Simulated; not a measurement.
# Au(100) / 4 layers LiH / Cr(100): current against voltage

How much leaks through the barrier in Au(100) / 4 layers LiH / Cr(100)?

Calculated with an electronic-structure code; plane-wave DFT, PBE+D3(BJ), PAW files; relaxation of a short slab with its lowest layers held; PAW set soft_1, in the first sound run; inputs show where later runs differ.

### Step 1. The starting structure

The cell holds 16 atoms: 4 Au, 4 H, 4 Li and 4 Cr. Cell: a = 2.884 Å, b = 2.884 Å, c = 36.274 Å, α = 90.0°, β = 90.0°, γ = 90.0°. It derives from LiH and Au and Cr. Vacuum lies along c.

Coordinates:

```cif
data_structure
_symmetry_space_group_name_H-M 'P 1'
_symmetry_Int_Tables_number 1
_cell_length_a 2.8838
_cell_length_b 2.8838
_cell_length_c 36.2740
_cell_angle_alpha 90.000
_cell_angle_beta 90.000
_cell_angle_gamma 90.000
_cell_volume 301.66
loop_
_atom_site_label
_atom_site_type_symbol
_atom_site_fract_x
_atom_site_fract_y
_atom_site_fract_z
_atom_site_occupancy
Au1 Au 0.50000 0.50000 0.16541 1
Au2 Au 0.00000 0.00000 0.22162 1
Au3 Au 0.50000 0.50000 0.27784 1
Au4 Au 0.00000 0.00000 0.33405 1
H5 H 0.00000 0.00000 0.41400 1
Li6 Li 0.50000 0.50000 0.41400 1
H7 H 0.50000 0.50000 0.47034 1
Li8 Li 0.00000 0.00000 0.47034 1
H9 H 0.00000 0.00000 0.52669 1
Li10 Li 0.50000 0.50000 0.52669 1
H11 H 0.50000 0.50000 0.58303 1
Li12 Li 0.00000 0.00000 0.58303 1
Cr13 Cr 0.50000 0.50000 0.63262 1
Cr14 Cr 0.00000 0.00000 0.67238 1
Cr15 Cr 0.50000 0.50000 0.71213 1
Cr16 Cr 0.00000 0.00000 0.75189 1
```

### Step 2. Relaxing the junction's middle

The distances at the junction aren't known in advance. A short slab of four layers a side finds them cheaply; its lowest layers are held. D3(BJ) dispersion is added in case the barrier binds weakly; it also acts between the metal's atoms, where it tends to overbind.

input.yaml reads:

```yaml
crystal:
  lattice:
    - [2.8837582304, 0.0, 0.0]
    - [0.0, 2.8837582304, 0.0]
    - [0.0, 0.0, 36.2740489698]
  atoms:
    - { symbol: Au, position: [0.5, 0.5, 0.1654075068] }
    - { symbol: Au, position: [0.0, 0.0, 0.2216219371] }
    - { symbol: Au, position: [0.5, 0.5, 0.2778363675] }
    - { symbol: Au, position: [0.0, 0.0, 0.3340507979] }
    - { symbol: H, position: [0.0, 0.0, 0.4139977595] }
    - { symbol: Li, position: [0.5, 0.5, 0.4139977595] }
    - { symbol: H, position: [0.5, 0.5, 0.4703432137] }
    - { symbol: Li, position: [0.0, 0.0, 0.4703432137] }
    - { symbol: H, position: [0.0, 0.0, 0.5266886679] }
    - { symbol: Li, position: [0.5, 0.5, 0.5266886679] }
    - { symbol: H, position: [0.5, 0.5, 0.5830341222] }
    - { symbol: Li, position: [0.0, 0.0, 0.5830341222] }
    - { symbol: Cr, position: [0.5, 0.5, 0.6326223369] }
    - { symbol: Cr, position: [0.0, 0.0, 0.6723778046] }
    - { symbol: Cr, position: [0.5, 0.5, 0.7121332722] }
    - { symbol: Cr, position: [0.0, 0.0, 0.7518887399] }
kpoints:
  mp_grid: { grid: [9, 9, 1] }
hamiltonian:
  xc: pbe
  dispersion: d3bj
  pseudopotentials: { kind: paw, paw: { folder: soft_1 } }
scf:
  occupations: { method: fermi_dirac, width: 0.1 }
relax:
  f_tol: 0.03
  max_steps: 80
  constraints: [{ sites: [0, 1] }]
output:
  write_potential: true
  write_density: true
  volumetric_format: npy
```

On the command line:

```bash
> dft run input.yaml --threads 4 --pin off --max-ram 15360MiB --backend cpu --events-out ev --progress --plain --runs-dir out
```

Numbers of over 12 decimals in the logs are rounded to 6 here.

What it wrote:

```text
Engine: dft, aarch64-unknown-linux-gnu
Pseudopotentials: kind: paw
Pseudopotential: Au, paw, valence charge 19, recommended cutoff 420 eV (normal), soft_1/Au.paw
Pseudopotential: H, paw, valence charge 1, recommended cutoff 420 eV (normal), soft_1/H.paw
Pseudopotential: Li, paw, valence charge 3, recommended cutoff 420 eV (normal), soft_1/Li.paw
Pseudopotential: Cr, paw, valence charge 14, recommended cutoff 420 eV (normal), soft_1/Cr.paw
Functional definition: PBE
  parameter kappa = 0.804
  parameter beta = 0.066725
  exchange = pbe_x(kappa = kappa, mu = beta*pi^2/3)
  correlation = pbe_c(beta = beta)
Crystal: 16 atoms, lattice volume = 301.657 Å³
Basis set: ecut = 420 eV, 5869 PW (Γ), exchange–correlation on 40×40×486 points (8 copies of the dense FFT grid, shifted against one another)
Bands: 90, of which v1, the nominal top of the filled ones, is band 74 counted from 1 (73 counted from 0)
Symmetry: 8 space group operations
Space group: P4mm (ITA 99), of the structure as read, at distance tolerance 6.7e-5 Å
k-points: 15 of 81
Non-local potential: Au, projectors of the file, l = 0: 3, l = 1: 2, l = 2: 2, l = 3: 1
Non-local potential: H, projectors of the file, l = 0: 2, l = 1: 1
Non-local potential: Li, projectors of the file, l = 0: 3, l = 1: 2, l = 2: 1
Non-local potential: Cr, projectors of the file, l = 0: 3, l = 1: 2, l = 2: 3, l = 3: 1
PAW form: soft (Blöchl's): semilocal exchange-correlation on the pseudo side does not see the compensation charge
PAW one-centre angular grid: Au, 590 points (default); XC on 64 Gauss nodes
PAW one-centre angular grid: H, 110 points (default); XC on 64 Gauss nodes
PAW one-centre angular grid: Li, 110 points (default); XC on 96 Gauss nodes
PAW one-centre angular grid: Cr, 590 points (default); XC on 64 Gauss nodes
Initial density: superposition of atomic densities (neutral atoms: chi_scale 0, normalization atom)
Initial wavefunctions: pseudopotential atomic-orbital guess
Functional: x = pbe(κ = 0.804, μ = 0.219515), c = pbe(β = 0.066725)
SCF iter   1: F=—  HF=-67017.773121 eV  |F-HF|=—  |Δ(HF+E_count)|=         —  Δρ=1.31e-1  dr2=8.93e2  ethr=3.10e-3  ⟨swp⟩=8.9  Hψ=6004  notcnv=0
preconditioner: auto → LDOS  [metal: Δε(μ)=0.008 eV  Ē_g=4.680 eV  σ=0.100 eV  W_gap=0.02  n_scr=78 (ndim 8)  ℏωp=18.6 eV  f_vac=0.325  D(μ)=13.88/eV (n_scr^D=116)  β→1.0]
SCF iter   2: F=—  HF=-67026.206573 eV  |F-HF|=—  |Δ(HF+E_count)|=    8.43e0  Δρ=2.36e-1  dr2=5.80e2  ethr=3.10e-3  ⟨swp⟩=4.4  Hψ=3723  notcnv=0
SCF iter   3: F=—  HF=-67004.345253 eV  |F-HF|=—  |Δ(HF+E_count)|=    2.19e1  Δρ=6.03e-2  dr2=5.28e1  ethr=3.10e-3  ⟨swp⟩=3.5  Hψ=3493  notcnv=0  defer=3
SCF iter   4: F=—  HF=-67002.460573 eV  |F-HF|=—  |Δ(HF+E_count)|=    1.88e0  Δρ=3.80e-2  dr2=9.07e0  ethr=3.10e-3  ⟨swp⟩=2.8  Hψ=2850  notcnv=0  defer=1
SCF iter   5: F=—  HF=-67002.194872 eV  |F-HF|=—  |Δ(HF+E_count)|=   2.66e-1  Δρ=8.85e-3  dr2=9.31e-1  ethr=3.10e-3  ⟨swp⟩=2.4  Hψ=1664  notcnv=0  defer=2
SCF iter   6: F=—  HF=-67002.148508 eV  |F-HF|=—  |Δ(HF+E_count)|=   4.64e-2  Δρ=4.69e-3  dr2=4.49e-1  ethr=6.29e-4  ⟨swp⟩=3.1  Hψ=2029  notcnv=0  defer=2
SCF iter   7: F=—  HF=-67002.137955 eV  |F-HF|=—  |Δ(HF+E_count)|=   1.06e-2  Δρ=3.96e-3  dr2=5.99e-2  ethr=3.03e-4  ⟨swp⟩=2.7  Hψ=1895  notcnv=0  defer=5
SCF iter   8: F=—  HF=-67002.134941 eV  |F-HF|=—  |Δ(HF+E_count)|=   3.01e-3  Δρ=1.05e-3  dr2=1.09e-2  ethr=4.05e-5  ⟨swp⟩=1.9  Hψ=1883  notcnv=0  defer=5
SCF iter   9: F=—  HF=-67002.134680 eV  |F-HF|=—  |Δ(HF+E_count)|=   2.61e-4  Δρ=5.84e-4  dr2=3.79e-3  ethr=7.39e-6  ⟨swp⟩=2.0  Hψ=1707  notcnv=0  defer=5
SCF iter  10: F=—  HF=-67002.134647 eV  |F-HF|=—  |Δ(HF+E_count)|=   3.26e-5  Δρ=2.00e-4  dr2=2.77e-4  ethr=2.56e-6  ⟨swp⟩=1.3  Hψ=1351  notcnv=0  defer=5
SCF iter  11: F=—  HF=-67002.134648 eV  |F-HF|=—  |Δ(HF+E_count)|=   9.72e-7  Δρ=7.33e-5  dr2=3.50e-5  ethr=1.87e-7  ⟨swp⟩=1.9  Hψ=1733  notcnv=0  defer=5
SCF iter  12: F=-67002.134642 eV  HF=-67002.134651 eV  |F-HF|=9.00e-6  |Δ(HF+E_count)|=   3.04e-6  Δρ=3.58e-5  dr2=1.06e-5  ethr=1.52e-8  ⟨swp⟩=11.4  Hψ=11048  notcnv=0
SCF 1 converged in 12 iterations: F = -67002.134642 eV  dr2 = 1.06e-5
  Residual-converged pass: ⟨swp⟩=1.0  Hψ=1410  notcnv=0  max |occ|·‖R‖ = 7.0e-9 eV (tolerance 1.0e-8 eV)  dr2=1.06e-5  dr2_onsite=4.52e-7  max |Δocc| = 7.2e-11
  greatest PAW one-centre occupation: 1.000 electrons in one spin orbital (limit 2), on the Cr atom at site 14 (counted from 0), in its partial waves of l = 0
relax step   1: F+E_penalty+E_count = -67002.13464195 eV  Δ(F+E_penalty+E_count) = +0.000e0 eV  max|allowed force component| = 1.565e0 eV/Å  Δτ_max = 0.0000 Å  (12 SCF iters, dr2 threshold 2.25e-5 eV, accepted)
Initial density: handed on by an earlier stage of this run
Initial wavefunctions: those handed on with the density
SCF iter   1: F=—  HF=-67002.797442 eV  |F-HF|=—  |Δ(HF+E_count)|=         —  Δρ=3.30e-2  dr2=1.22e1  ethr=3.10e-3  ⟨swp⟩=5.8  Hψ=3502  notcnv=0  defer=2
preconditioner: auto → LDOS  [metal: Δε(μ)=0.033 eV  Ē_g=5.245 eV  σ=0.100 eV  W_gap=0.08  n_scr=78 (ndim 8)  ℏωp=18.6 eV  f_vac=0.330  D(μ)=9.04/eV (n_scr^D=62)  β→1.0]
SCF iter   2: F=—  HF=-67002.621837 eV  |F-HF|=—  |Δ(HF+E_count)|=   1.76e-1  Δρ=1.39e-2  dr2=7.66e-1  ethr=3.10e-3  ⟨swp⟩=2.0  Hψ=1738  notcnv=0  defer=5
SCF iter   3: F=—  HF=-67002.587529 eV  |F-HF|=—  |Δ(HF+E_count)|=   3.43e-2  Δρ=8.17e-3  dr2=3.17e-1  ethr=5.18e-4  ⟨swp⟩=2.1  Hψ=1906  notcnv=0  defer=5
SCF iter   4: F=—  HF=-67002.574295 eV  |F-HF|=—  |Δ(HF+E_count)|=   1.32e-2  Δρ=1.06e-3  dr2=4.41e-3  ethr=2.14e-4  ⟨swp⟩=2.0  Hψ=1653  notcnv=0  defer=5
SCF iter   5: F=—  HF=-67002.574076 eV  |F-HF|=—  |Δ(HF+E_count)|=   2.19e-4  Δρ=3.73e-4  dr2=1.46e-3  ethr=2.98e-6  ⟨swp⟩=2.1  Hψ=2015  notcnv=0  defer=5
SCF iter   6: F=—  HF=-67002.574151 eV  |F-HF|=—  |Δ(HF+E_count)|=   7.52e-5  Δρ=2.46e-4  dr2=2.44e-4  ethr=9.87e-7  ⟨swp⟩=2.0  Hψ=1557  notcnv=0  defer=5
SCF iter   7: F=—  HF=-67002.574175 eV  |F-HF|=—  |Δ(HF+E_count)|=   2.39e-5  Δρ=1.14e-4  dr2=7.65e-5  ethr=6.76e-8  ⟨swp⟩=10.3  Hψ=11141  notcnv=0
SCF iter   8: F=-67002.574169 eV  HF=-67002.574189 eV  |F-HF|=1.96e-5  |Δ(HF+E_count)|=   1.38e-5  Δρ=7.05e-5  dr2=2.36e-5  ethr=5.17e-8  ⟨swp⟩=11.1  Hψ=11596  notcnv=0
SCF 2 converged in 8 iterations: F = -67002.574169 eV  dr2 = 2.36e-5
  greatest PAW one-centre occupation: 1.000 electrons in one spin orbital (limit 2), on the Cr atom at site 13 (counted from 0), in its partial waves of l = 0
[...]
relax step   8: F+E_penalty+E_count = -67003.13400677 eV  Δ(F+E_penalty+E_count) = -5.380e-2 eV  max|allowed force component| = 7.992e-2 eV/Å  Δτ_max = 0.1956 Å  (10 SCF iters, dr2 threshold 4.87e-6 eV, accepted)
relax step   9: F+E_penalty+E_count = -67003.17627467 eV  Δ(F+E_penalty+E_count) = -4.227e-2 eV  max|allowed force component| = 1.230e-1 eV/Å  Δτ_max = 0.1955 Å  (11 SCF iters, dr2 threshold 2.80e-6 eV, accepted)
relax step  10: F+E_penalty+E_count = -67003.20833594 eV  Δ(F+E_penalty+E_count) = -3.206e-2 eV  max|allowed force component| = 1.902e-1 eV/Å  Δτ_max = 0.1948 Å  (10 SCF iters, dr2 threshold 8.68e-6 eV, accepted)
relax step  11: F+E_penalty+E_count = -67003.22857055 eV  Δ(F+E_penalty+E_count) = -2.023e-2 eV  max|allowed force component| = 1.277e-1 eV/Å  Δτ_max = 0.1905 Å  (9 SCF iters, dr2 threshold 3.62e-5 eV, accepted)
relax step  12: F+E_penalty+E_count = -67003.21223590 eV  Δ(F+E_penalty+E_count) = +1.633e-2 eV  max|allowed force component| = 3.828e-1 eV/Å  Δτ_max = 0.1903 Å  (10 SCF iters, dr2 threshold 7.34e-6 eV, rejected (line search))
relax step  13: F+E_penalty+E_count = -67003.23604261 eV  Δ(F+E_penalty+E_count) = -7.472e-3 eV  max|allowed force component| = 4.939e-2 eV/Å  Δτ_max = 0.0923 Å  (10 SCF iters, accepted)
iter 1 solved again at ethr=1.97e-3 eV; its pass at ethr=3.10e-3 eV (dr2=2.92e0 eV) is discarded
SCF iter   1: F=—  HF=-67003.296036 eV  |F-HF|=—  |Δ(HF+E_count)|=         —  Δρ=1.52e-2  dr2=2.98e0  ethr=1.97e-3  ⟨swp⟩=1.0  Hψ=4304  notcnv=0  defer=2
preconditioner: auto → LDOS  [metal: Δε(μ)=0.003 eV  Ē_g=5.646 eV  σ=0.100 eV  W_gap=0.01  n_scr=78 (ndim 8)  ℏωp=18.6 eV  f_vac=0.379  D(μ)=7.58/eV (n_scr^D=24)  β→1.0]
SCF iter   2: F=—  HF=-67003.261030 eV  |F-HF|=—  |Δ(HF+E_count)|=   3.50e-2  Δρ=9.89e-3  dr2=3.39e-1  ethr=1.97e-3  ⟨swp⟩=2.1  Hψ=1523  notcnv=0  defer=2
SCF iter   3: F=—  HF=-67003.243049 eV  |F-HF|=—  |Δ(HF+E_count)|=   1.80e-2  Δρ=6.22e-3  dr2=1.93e-1  ethr=2.29e-4  ⟨swp⟩=2.0  Hψ=1841  notcnv=0  defer=3
SCF iter   4: F=—  HF=-67003.237458 eV  |F-HF|=—  |Δ(HF+E_count)|=   5.59e-3  Δρ=1.15e-3  dr2=4.10e-3  ethr=1.30e-4  ⟨swp⟩=1.7  Hψ=1382  notcnv=0  defer=3
SCF iter   5: F=—  HF=-67003.236919 eV  |F-HF|=—  |Δ(HF+E_count)|=   5.38e-4  Δρ=2.29e-4  dr2=3.77e-4  ethr=2.77e-6  ⟨swp⟩=2.0  Hψ=1769  notcnv=0  defer=3
SCF iter   6: F=—  HF=-67003.236914 eV  |F-HF|=—  |Δ(HF+E_count)|=   5.36e-6  Δρ=9.42e-5  dr2=4.68e-5  ethr=2.54e-7  ⟨swp⟩=2.0  Hψ=1863  notcnv=0  defer=3
SCF iter   7: F=—  HF=-67003.237240 eV  |F-HF|=—  |Δ(HF+E_count)|=   3.26e-4  Δρ=4.73e-5  dr2=9.98e-6  ethr=3.16e-8  ⟨swp⟩=2.0  Hψ=1962  notcnv=0  defer=3
SCF iter   8: F=—  HF=-67003.237240 eV  |F-HF|=—  |Δ(HF+E_count)|=   7.47e-8  Δρ=2.86e-5  dr2=4.56e-6  ethr=6.74e-9  ⟨swp⟩=2.1  Hψ=1782  notcnv=0  defer=3
SCF iter   9: F=—  HF=-67003.237240 eV  |F-HF|=—  |Δ(HF+E_count)|=   4.02e-7  Δρ=1.03e-5  dr2=6.98e-7  ethr=3.08e-9  ⟨swp⟩=2.0  Hψ=1695  notcnv=0  defer=3
SCF iter  10: F=-67003.237241 eV  HF=-67003.237241 eV  |F-HF|=1.10e-8  |Δ(HF+E_count)|=   2.00e-7  Δρ=3.05e-6  dr2=6.31e-8  ethr=6.76e-11  ⟨swp⟩=8.4  Hψ=9407  notcnv=0
SCF 14 converged in 10 iterations: F = -67003.237241 eV  dr2 = 6.31e-8
relax step  14: F+E_penalty+E_count = -67003.23724051 eV  Δ(F+E_penalty+E_count) = -1.198e-3 eV  max|allowed force component| = 2.783e-2 eV/Å  Δτ_max = 0.0613 Å  (10 SCF iters, accepted)
NSCF: frozen V_eff on 15 k-points
the band table was solved once a step of the walk had ended and its energy, with any forces and stress, was formed, with the checks that follow a solve (6051 applications of the Hamiltonian). They found nothing against the state; the energy, forces and stress were not computed again (output.eigenvalues in the input reference)
WARN: The output density's exchange-correlation potential varies sharply where the density is thin. Do not read a vacuum level from v_tot or v_xc, or from such a field of the output density. On a cell that repeats whose density bears no net charge and no dipole along the vacuum's axis use v_es (v_loc + v_h of the components); under efield.dipole_correction with no amplitude use v_es + v_field, which holds any externa [...]
SCF converged after 10 iterations
Free energy (F): -67003.237241 eV
Harris-Foulkes:  -67003.237241 eV  (|F-HF|=1.10e-8)
Internal energy: -67002.994631 eV  (E = F + TS)
E sigma→0 (E₀):  -67003.115936 eV
Entropy (-TS):   -0.242610 eV (-15.163 meV/atom)
Fermi energy:    6.379430 eV
--- Per-component energies (eV) ---
  E_band       = -3497.533483
  E_kinetic    = 3649.990394
  E_local      = -201078.347420  (includes V_loc(G=0)·N_el)
  E_nonlocal   = 488.059870
  E_hartree    = 98958.449379
  E_xc         = -1397.858500
  E_vxc        = -1730.318908  (∫ρ·V_xc dr)
  E_paw        = -43903.436115  (= ΣΔE_a)
  E_vpaw       = -2743.827643  (= ΣTr[D̂ρ^β])
  E_aug_tail   = 0.006920  (compensation charges beyond the density's cutoff)
  E_ewald      = 76285.278319
  E_disp       = -5.137478  (pairwise vdW)
  E_smearing   = -0.242610  (= −TS)
  E_closure    = -0.000000  (closes the sum)
  Σ components = -67003.237241   (vs F -67003.237241, Δ=0.00e0)
--- Forces (eV/Å), atoms counted from 1 ---
  atom   1  Au    -0.00000000     0.00000000    -0.13116746
  atom   2  Au     0.00000000     0.00000000     0.13394708
  atom   3  Au    -0.00000000    -0.00000000    -0.00466425
  atom   4  Au    -0.00000000    -0.00000000    -0.00839948
  atom   5  H      0.00000000     0.00000000     0.00683157
  atom   6  Li     0.00000000    -0.00000000     0.00467375
  atom   7  H      0.00000000     0.00000000     0.02207475
  atom   8  Li    -0.00000000     0.00000000    -0.02782850
  atom   9  H     -0.00000000    -0.00000000    -0.01740244
  atom  10  Li     0.00000000     0.00000000     0.01877485
  atom  11  H     -0.00000000    -0.00000000    -0.00300605
  atom  12  Li     0.00000000     0.00000000     0.00477539
  atom  13  Cr    -0.00000000     0.00000000    -0.00101985
  atom  14  Cr    -0.00000000     0.00000000    -0.00032571
  atom  15  Cr     0.00000000     0.00000000     0.00194457
  atom  16  Cr     0.00000000    -0.00000000     0.00058694
  max |Σ_I F_I| component: 2.05e-4 eV/Å
--- Band table (eV; the first three rows and the last of 15) ---
  k-point 0: bands = [... 70 lower, 5.9587, 5.9587, 6.0668, 6.2774, 6.2774, 6.2942, 6.5192, 6.7942, ... 12 higher]
  k-point 1: bands = [... 70 lower, 5.4143, 5.7355, 6.1351, 6.1803, 6.3102, 6.4764, 6.7409, 6.9104, ... 12 higher]
  k-point 2: bands = [... 70 lower, 5.3991, 5.5311, 5.8330, 5.9075, 6.2037, 6.4533, 7.1116, 7.2713, ... 12 higher]
  k-point 14: bands = [... 70 lower, 6.4448, 6.5036, 7.1659, 7.2251, 7.3549, 7.5143, 7.6830, 7.8093, ... 12 higher]
--- Relaxed structure (14 steps of the walk, 13 accepted, 0 SCFs on fresh bases) ---
  F+E_penalty+E_count = -67003.23724051 eV   max|allowed force component| = 2.783e-2 eV/Å
  atoms:
    - { symbol: Au, position: [0.500000, 0.500000, 0.1654075068] }
    - { symbol: Au, position: [0.0, 0.0, 0.2216219371] }
    - { symbol: Au, position: [0.500000, 0.500000, 0.279010] }
    - { symbol: Au, position: [5.626528108047712e-18, 0, 0.336353] }
    - { symbol: H, position: [-6.538545216652725e-17, 0, 0.387243] }
    - { symbol: Li, position: [0.500000, 0.500000, 0.385461] }
    - { symbol: H, position: [0.500000, 0.500000, 0.438909] }
    - { symbol: Li, position: [-7.310136986970725e-17, 0, 0.440432] }
    - { symbol: H, position: [-8.37315702758625e-17, 0, 0.492427] }
    - { symbol: Li, position: [0.500000, 0.500000, 0.492204] }
    - { symbol: H, position: [0.500000, 0.500000, 0.544357] }
    - { symbol: Li, position: [-9.397822492284648e-17, 0, 0.544580] }
    - { symbol: Cr, position: [0.500000, 0.500000, 0.593359] }
    - { symbol: Cr, position: [-1.1752873973751283e-16, 0, 0.624287] }
    - { symbol: Cr, position: [0.500000, 0.500000, 0.668759] }
    - { symbol: Cr, position: [-1.273991851027766e-16, 0, 0.699760] }
```

Wall time 5.3 min (4 threads of Arm Neoverse N1, shared host); peak memory 1.1 GiB; 21 min of CPU time.

This run has no spin polarisation, although Cr can carry a moment.

The steps of the relaxation:

```csv
step,energy less that of the first step (eV),largest force component (eV/Å)
1,0.0000,1.5651
2,-0.4395,1.2791
3,-0.7091,0.2241
4,-0.7726,0.1509
5,-0.8178,0.1895
6,-0.8818,0.1594
7,-0.9456,0.1055
8,-0.9994,0.0799
9,-1.0416,0.1230
10,-1.0737,0.1902
11,-1.0939,0.1277
12,-1.0776,0.3828
13,-1.1014,0.0494
14,-1.1026,0.0278
```

Relaxation step 12 was tried and not accepted.

The run keeps the 8 symmetry operations that it works with, so distortions that break them were not tested.

The atoms that moved most (Å):

```csv
atom,dx,dy,dz,length
Cr16,0.000,0.000,-1.891,1.891
Cr14,0.000,0.000,-1.744,1.744
Cr15,0.000,0.000,-1.573,1.573
Cr13,0.000,0.000,-1.424,1.424
H11,0.000,0.000,-1.403,1.403
Li12,0.000,0.000,-1.395,1.395
Li10,0.000,0.000,-1.251,1.251
H9,0.000,0.000,-1.243,1.243
```

Final coordinates:

```cif
data_structure
_symmetry_space_group_name_H-M 'P 1'
_symmetry_Int_Tables_number 1
_cell_length_a 2.8838
_cell_length_b 2.8838
_cell_length_c 36.2740
_cell_angle_alpha 90.000
_cell_angle_beta 90.000
_cell_angle_gamma 90.000
_cell_volume 301.66
loop_
_atom_site_label
_atom_site_type_symbol
_atom_site_fract_x
_atom_site_fract_y
_atom_site_fract_z
_atom_site_occupancy
Au1 Au 0.50000 0.50000 0.16541 1
Au2 Au 0.00000 0.00000 0.22162 1
Au3 Au 0.50000 0.50000 0.27901 1
Au4 Au 0.00000 0.00000 0.33635 1
H5 H 0.00000 0.00000 0.38724 1
Li6 Li 0.50000 0.50000 0.38546 1
H7 H 0.50000 0.50000 0.43891 1
Li8 Li 0.00000 0.00000 0.44043 1
H9 H 0.00000 0.00000 0.49243 1
Li10 Li 0.50000 0.50000 0.49220 1
H11 H 0.50000 0.50000 0.54436 1
Li12 Li 0.00000 0.00000 0.54458 1
Cr13 Cr 0.50000 0.50000 0.59336 1
Cr14 Cr 0.00000 0.00000 0.62429 1
Cr15 Cr 0.50000 0.50000 0.66876 1
Cr16 Cr 0.00000 0.00000 0.69976 1
```

This step gave:

```
free energy             : -67003.2372 eV
energy at zero smearing : -67003.1159 eV
Fermi energy            : 6.379 eV
```

One spacing between layers goes from 2.90 Å at the start to 1.78 Å. The largest force component on a free atom ends at 0.028 eV/Å, under the tolerance of 0.03, after 14 steps.

(Part 1 of 2 ends here.)

[Logs are printed without paths, hosts, clocks, repeated set-up lines and the standing remarks that a program may print on its own settings, such as how far it seeks lower states.]

[Hosts, paths, dates, database ids (printed as entryN), source tags and the programs' standing remarks are cut or masked in the printed files.]
